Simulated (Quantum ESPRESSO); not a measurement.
# AlAs: band edges, effective masses and transport

How do electrons and holes move in AlAs? Find the band edges, their curvature and the transport coefficients against doping.

Calculated with Quantum ESPRESSO 7.5; DFT PBEsol, scalar-relativistic, plane waves, GBRV ultrasoft pseudopotentials.

## Step 1: Set-up

The structure is cubic, space group F-43m (No. 216). The conventional cell has a = 5.661 Å, b = 5.661 Å, c = 5.661 Å, α = 90.00°, β = 90.00°, γ = 90.00°. Nearest to Al lie 4 As at 2.45 Å. As has 4 Al at 2.45 Å nearest. Farther neighbours are not listed.

Structure file:

```cif
data_structure
_symmetry_space_group_name_H-M 'P 1'
_symmetry_Int_Tables_number 1
_cell_length_a 4.0029
_cell_length_b 4.0029
_cell_length_c 4.0029
_cell_angle_alpha 60.000
_cell_angle_beta 60.000
_cell_angle_gamma 60.000
_cell_volume 45.35
loop_
_atom_site_label
_atom_site_type_symbol
_atom_site_fract_x
_atom_site_fract_y
_atom_site_fract_z
_atom_site_occupancy
Al1 Al 0.00000 0.00000 0.00000 1
As2 As 0.25000 0.25000 0.25000 1
```

## Step 2: A first look on a coarse mesh

A cheap first run: it tells metal from semiconductor and sets the mesh and the occupations of what follows.

The input, probe.in:

```
&CONTROL
  calculation = 'scf'
  prefix      = 'x'
  outdir      = './tmp'
  pseudo_dir  = './pseudo'
  tprnfor     = .true.
  tstress     = .true.
  verbosity   = 'high'
/
&SYSTEM
  ibrav       = 0
  nat         = 2
  ntyp        = 2
  ecutwfc     = 40.0
  ecutrho     = 240.0
  occupations = 'smearing'
  smearing    = 'gaussian'
  degauss     = 0.01
/
&ELECTRONS
  conv_thr         = 1.0d-07
  mixing_beta      = 0.7
  electron_maxstep = 100
/
ATOMIC_SPECIES
 Al     26.9815  Al.upf
 As     74.9216  As.upf
CELL_PARAMETERS angstrom
     0.000000000    2.830500000    2.830500000
     2.830500000    0.000000000    2.830500000
     2.830500000    2.830500000    0.000000000
ATOMIC_POSITIONS crystal
 Al     0.000000000   0.000000000   0.000000000
 As     0.250000000   0.250000000   0.250000000
K_POINTS automatic
 6 6 6 0 0 0
```

On the command line:

```sh
$ OMP_NUM_THREADS=1 mpirun -n 8 pw.x -nk 8 -in probe.in > probe.out
```

What it wrote:

```text
Program PWSCF v.7.5

     This program is part of the open-source Quantum ESPRESSO suite
     for quantum simulation of materials; please cite
         "P. Giannozzi et al., J. Phys.:Condens. Matter 21 395502 (2009);
         "P. Giannozzi et al., J. Phys.:Condens. Matter 29 465901 (2017);
         "P. Giannozzi et al., J. Chem. Phys. 152 154105 (2020);
     in publications or presentations arising from this work. More details at

     Message from routine setup:
     using ibrav=0 with symmetry is DISCOURAGED, use correct ibrav instead

     G-vector sticks info
     --------------------
     sticks:   dense  smooth     PW     G-vecs:    dense   smooth      PW
     Sum         955     637    199                19195    10417    1837

     Using Slab Decomposition

     bravais-lattice index     =            0
     lattice parameter (alat)  =       7.5644  a.u.
     unit-cell volume          =     306.0667 (a.u.)^3
     number of atoms/cell      =            2
     number of atomic types    =            2
     number of electrons       =         8.00
     number of Kohn-Sham states=            8
     kinetic-energy cutoff     =      40.0000  Ry
     charge density cutoff     =     240.0000  Ry
     scf convergence threshold =      1.0E-07
     mixing beta               =       0.7000
     number of iterations used =            8  plain     mixing
     Exchange-correlation= SLA  PW   PSX  PSC
                           (   1   4  10   8   0   0   0)

     celldm(1)=   7.564444  celldm(2)=   0.000000  celldm(3)=   0.000000
     celldm(4)=   0.000000  celldm(5)=   0.000000  celldm(6)=   0.000000

     crystal axes: (cart. coord. in units of alat)
               a(1) = (   0.000000   0.707107   0.707107 )
               a(2) = (   0.707107   0.000000   0.707107 )
               a(3) = (   0.707107   0.707107   0.000000 )

     reciprocal axes: (cart. coord. in units 2 pi/alat)
               b(1) = ( -0.707107  0.707107  0.707107 )
               b(2) = (  0.707107 -0.707107  0.707107 )
               b(3) = (  0.707107  0.707107 -0.707107 )

     PseudoPot. # 1 for Al read from file:
     ./pseudo/Al.upf
     Pseudo is Ultrasoft + core correction, Zval =  3.0
     Using radial grid of  893 points,  3 beta functions with:
                l(1) =   0
                l(2) =   1
                l(3) =   2
     Q(r) pseudized with  8 coefficients,  rinner =    0.900   0.900   0.900
                                                       0.900   0.900

     PseudoPot. # 2 for As read from file:
     ./pseudo/As.upf
     Pseudo is Ultrasoft + core correction, Zval =  5.0
     Using radial grid of  875 points,  6 beta functions with:
                l(1) =   0
                l(2) =   0
                l(3) =   1
                l(4) =   1
                l(5) =   2
                l(6) =   2
     Q(r) pseudized with  8 coefficients,  rinner =    1.300   1.300   1.300
                                                       1.300   1.300

     atomic species   valence    mass     pseudopotential
     Al                3.00    26.98150     Al( 1.00)
     As                5.00    74.92160     As( 1.00)

     24 Sym. Ops. (no inversion) found

                                    s                        frac. trans.

      isym =  1     identity

 cryst.   s( 1) = (     1          0          0      )
                  (     0          1          0      )
                  (     0          0          1      )

 cart.    s( 1) = (  1.0000000 -0.0000000  0.0000000 )
                  ( -0.0000000  1.0000000  0.0000000 )
                  ( -0.0000000  0.0000000  1.0000000 )

      isym =  2     180 deg rotation - cart. axis [0,0,1]

 cryst.   s( 2) = (     0          1         -1      )
                  (     1          0         -1      )
                  (     0          0         -1      )

 cart.    s( 2) = ( -1.0000000  0.0000000  0.0000000 )
                  (  0.0000000 -1.0000000  0.0000000 )
                  (  0.0000000 -0.0000000  1.0000000 )

      isym =  3     180 deg rotation - cart. axis [0,1,0]

 cryst.   s( 3) = (     0         -1          1      )
                  (     0         -1          0      )
                  (     1         -1          0      )

 cart.    s( 3) = ( -1.0000000 -0.0000000 -0.0000000 )
                  (  0.0000000  1.0000000 -0.0000000 )
                  (  0.0000000  0.0000000 -1.0000000 )

      isym =  4     180 deg rotation - cart. axis [1,0,0]

 cryst.   s( 4) = (    -1          0          0      )
                  (    -1          0          1      )
                  (    -1          1          0      )

 cart.    s( 4) = (  1.0000000  0.0000000 -0.0000000 )
                  ( -0.0000000 -1.0000000 -0.0000000 )
                  ( -0.0000000 -0.0000000 -1.0000000 )

      isym =  5     120 deg rotation - cart. axis [-1,-1,-1]

 cryst.   s( 5) = (     0          0          1      )
[...]
cart.    s( 5) = (  0.0000000  1.0000000 -0.0000000 )
[...]
isym =  6     120 deg rotation - cart. axis [-1,1,1]

 cryst.   s( 6) = (     1         -1          0      )
[...]
cart.    s( 6) = ( -0.0000000 -1.0000000 -0.0000000 )
[...]
isym =  7     120 deg rotation - cart. axis [1,1,-1]

 cryst.   s( 7) = (    -1          1          0      )
[...]
cart.    s( 7) = ( -0.0000000  1.0000000  0.0000000 )
[...]
isym =  8     120 deg rotation - cart. axis [1,-1,1]

 cryst.   s( 8) = (     0          0         -1      )
[...]
cart.    s( 8) = (  0.0000000 -1.0000000  0.0000000 )
[...]
isym =  9     120 deg rotation - cart. axis [1,1,1]

 cryst.   s( 9) = (     0          1          0      )
[...]
cart.    s( 9) = ( -0.0000000  0.0000000  1.0000000 )
[...]
isym = 10     120 deg rotation - cart. axis [-1,1,-1]

 cryst.   s(10) = (    -1          0          1      )
[...]
cart.    s(10) = (  0.0000000 -0.0000000  1.0000000 )
[...]
isym = 11     120 deg rotation - cart. axis [1,-1,-1]

 cryst.   s(11) = (     1          0         -1      )
[...]
cart.    s(11) = (  0.0000000  0.0000000 -1.0000000 )
[...]
isym = 12     120 deg rotation - cart. axis [-1,-1,1]

 cryst.   s(12) = (     0         -1          0      )
[...]
cart.    s(12) = ( -0.0000000 -0.0000000 -1.0000000 )
[...]
occupation numbers
     1.0000   1.0000   1.0000   1.0000   0.0000   0.0000   0.0000   0.0000

          k = 0.1179 0.1179-0.1179 (  1315 PWs)   bands (ev):

    -6.8527   2.6615   4.5226   4.5226   7.5266   9.4713   9.4713   9.9128

     occupation numbers
     1.0000   1.0000   1.0000   1.0000   0.0000   0.0000   0.0000   0.0000

          k = 0.2357 0.2357-0.2357 (  1308 PWs)   bands (ev):

    -6.1688   0.2504   4.1177   4.1177   7.0690   9.6002   9.6002  12.1723

     occupation numbers
     1.0000   1.0000   1.0000   1.0000   0.0000   0.0000   0.0000   0.0000

          k =-0.3536-0.3536 0.3536 (  1308 PWs)   bands (ev):

    -5.6907  -0.8372   3.9550   3.9550   6.8419   9.4119   9.4119  12.3882

     occupation numbers
     1.0000   1.0000   1.0000   1.0000   0.0000   0.0000   0.0000   0.0000

          k = 0.2357 0.0000-0.0000 (  1311 PWs)   bands (ev):

    -6.7616   2.7576   3.9924   3.9924   7.9992   8.6446  10.3730  10.3730

     occupation numbers
     1.0000   1.0000   1.0000   1.0000   0.0000   0.0000   0.0000   0.0000

          k = 0.3536 0.1179-0.1179 (  1315 PWs)   bands (ev):

    -6.2041   0.9086   3.3351   3.5419   7.7924   9.2341  10.2680  10.9678

     occupation numbers
     1.0000   1.0000   1.0000   1.0000   0.0000   0.0000   0.0000   0.0000

          k =-0.2357-0.4714 0.4714 (  1310 PWs)   bands (ev):

    -5.5837  -0.5229   2.6432   3.5085   7.6715   9.4961  10.5213  11.8459

     occupation numbers
     1.0000   1.0000   1.0000   1.0000   0.0000   0.0000   0.0000   0.0000

          k =-0.1179-0.3536 0.3536 (  1315 PWs)   bands (ev):

    -5.7536  -0.1694   2.4332   3.8969   7.9975   9.5739  10.1853  12.1597

     occupation numbers
     1.0000   1.0000   1.0000   1.0000   0.0000   0.0000   0.0000   0.0000

          k = 0.0000-0.2357 0.2357 (  1313 PWs)   bands (ev):

[...]
occupation numbers
[...]
k = 0.4714 0.0000-0.0000 (  1299 PWs)   bands (ev):

[...]
occupation numbers
[...]
k =-0.1179-0.5893 0.5893 (  1300 PWs)   bands (ev):

[...]
occupation numbers
[...]
k =-0.0000-0.4714 0.4714 (  1316 PWs)   bands (ev):

[...]
occupation numbers
[...]
k =-0.7071 0.0000 0.0000 (  1298 PWs)   bands (ev):

    -5.1383  -0.6764   2.5867   2.5867   6.1016   6.9891  15.0628  15.0628

     occupation numbers
     1.0000   1.0000   1.0000   1.0000   0.0000   0.0000   0.0000   0.0000

          k =-0.2357-0.4714 0.7071 (  1300 PWs)   bands (ev):

    -5.6392   0.1152   2.0242   3.1128   8.3754   9.2714   9.8658  12.6717

     occupation numbers
     1.0000   1.0000   1.0000   1.0000   0.0000   0.0000   0.0000   0.0000

          k =-0.1179-0.3536 0.5893 (  1302 PWs)   bands (ev):

    -5.2748  -0.3714   1.5663   2.7256   8.6455   9.2964  11.4364  12.1346

     occupation numbers
     1.0000   1.0000   1.0000   1.0000   0.0000   0.0000   0.0000   0.0000

          k =-0.7071 0.2357 0.0000 (  1300 PWs)   bands (ev):

    -5.1131  -0.4349   1.8079   2.0485   7.8663   8.8299  11.8528  12.5550

     occupation numbers
     1.0000   1.0000   1.0000   1.0000   0.0000   0.0000   0.0000   0.0000

     the Fermi energy is     5.5269 ev

!    total energy              =     -46.70946887 Ry
     estimated scf accuracy    <          7.9E-09 Ry
     smearing contrib. (-TS)   =      -0.00000000 Ry
     internal energy E=F+TS    =     -46.70946887 Ry

     The total energy is F=E-TS. E is the sum of the following terms:
     one-electron contribution =       4.04654714 Ry
     hartree contribution      =       1.62198472 Ry
     xc contribution           =     -35.55730809 Ry
     ewald contribution        =     -16.82069265 Ry

     convergence has been achieved in   6 iterations

     Forces acting on atoms (cartesian axes, Ry/au):

     atom    1 type  1   force =     0.00000000   -0.00000000   -0.00000000
     atom    2 type  2   force =     0.00000000    0.00000000    0.00000000
     The non-local contrib.  to forces
     atom    1 type  1   force =     0.00000000    0.00000000    0.00000000
     atom    2 type  2   force =     0.00000000   -0.00000000   -0.00000000
     The ionic contribution  to forces
     atom    1 type  1   force =     0.00000000    0.00000000    0.00000000
     atom    2 type  2   force =     0.00000000   -0.00000000    0.00000000
     The local contribution  to forces
     atom    1 type  1   force =    -0.00000000    0.00000000    0.00000000
     atom    2 type  2   force =    -0.00000000   -0.00000000   -0.00000000
     The core correction contribution to forces
     atom    1 type  1   force =    -0.00000000   -0.00000000   -0.00000000
     atom    2 type  2   force =    -0.00000000    0.00000000   -0.00000000
     The Hubbard contrib.    to forces
     atom    1 type  1   force =     0.00000000    0.00000000    0.00000000
     atom    2 type  2   force =     0.00000000    0.00000000    0.00000000
     The SCF correction term to forces
     atom    1 type  1   force =     0.00000000    0.00000000    0.00000000
     atom    2 type  2   force =     0.00000000    0.00000000    0.00000000

     Total force =     0.000000     Total SCF correction =     0.000000

     Computing stress (Cartesian axis) and pressure

          total   stress  (Ry/bohr**3)                   (kbar)     P=        7.43
   0.00005053  -0.00000000  -0.00000000            7.43       -0.00       -0.00
  -0.00000000   0.00005053  -0.00000000           -0.00        7.43       -0.00
  -0.00000000  -0.00000000   0.00005053           -0.00       -0.00        7.43

     kinetic stress (kbar)   1970.33      0.00     -0.00
                                0.00   1970.33      0.00
                               -0.00      0.00   1970.33

     local   stress (kbar)   3974.07     -0.00      0.00
                               -0.00   3974.07      0.00
                                0.00      0.00   3974.07

     nonloc. stress (kbar)  -2384.92     -0.00      0.00
                               -0.00  -2384.92      0.00
                                0.00      0.00  -2384.92

     hartree stress (kbar)    259.86      0.00      0.00
                                0.00    259.86     -0.00
                                0.00     -0.00    259.86

     exc-cor stress (kbar)  13508.29     -0.00     -0.00
                               -0.00  13508.29      0.00
                               -0.00      0.00  13508.29

     corecor stress (kbar) -14625.34      0.00      0.00
                                0.00 -14625.34      0.00
                                0.00      0.00 -14625.34

     ewald   stress (kbar)  -2694.85     -0.00      0.00
                               -0.00  -2694.85      0.00
                                0.00      0.00  -2694.85

     hubbard stress (kbar)      0.00      0.00      0.00
                                0.00      0.00      0.00
                                0.00      0.00      0.00

     DFT-D   stress (kbar)      0.00      0.00      0.00
[...]
XDM     stress (kbar)      0.00      0.00      0.00
[...]
dft-nl  stress (kbar)      0.00      0.00      0.00
                                0.00      0.00      0.00
                                0.00      0.00      0.00

     TS-vdW  stress (kbar)      0.00      0.00      0.00
                                0.00      0.00      0.00
                                0.00      0.00      0.00

     MDB     stress (kbar)      0.00      0.00      0.00
                                0.00      0.00      0.00
                                0.00      0.00      0.00

     3D-RISM stress (kbar)      0.00      0.00      0.00
                                0.00      0.00      0.00
                                0.00      0.00      0.00

     Writing all to output data dir ./tmp/x.save/ :
     XML data file, charge density, pseudopotentials, collected wavefunctions

   JOB DONE.
```

Run time: 3.8 s. Hardware: 8 MPI ranks of Arm Neoverse V2, shared host; peak memory 0.08 GiB; 17 s of CPU time.

Numbers from this step:

```
free energy                  : -635.5147 eV
energy per atom              : -317.7573 eV
volume per atom              : 22.68 Å³
pressure                     : 0.743 GPa
gap on the ground-state mesh : 1.311 eV
```

The cell starts near rest (0.7 GPa), and the mesh shows a gap of 1.31 eV.

(Part 1 of 5 ends here.)

[Launcher and loader lines and one remark on files are left out of these logs.]

[Logs are printed without paths, hosts, clocks, repeated set-up lines and the standing remarks that a program may print on its own settings, such as how far it seeks lower states.]

[Hosts, paths, dates, database ids (printed as entryN), source tags and the programs' standing remarks are cut or masked in the printed files.]
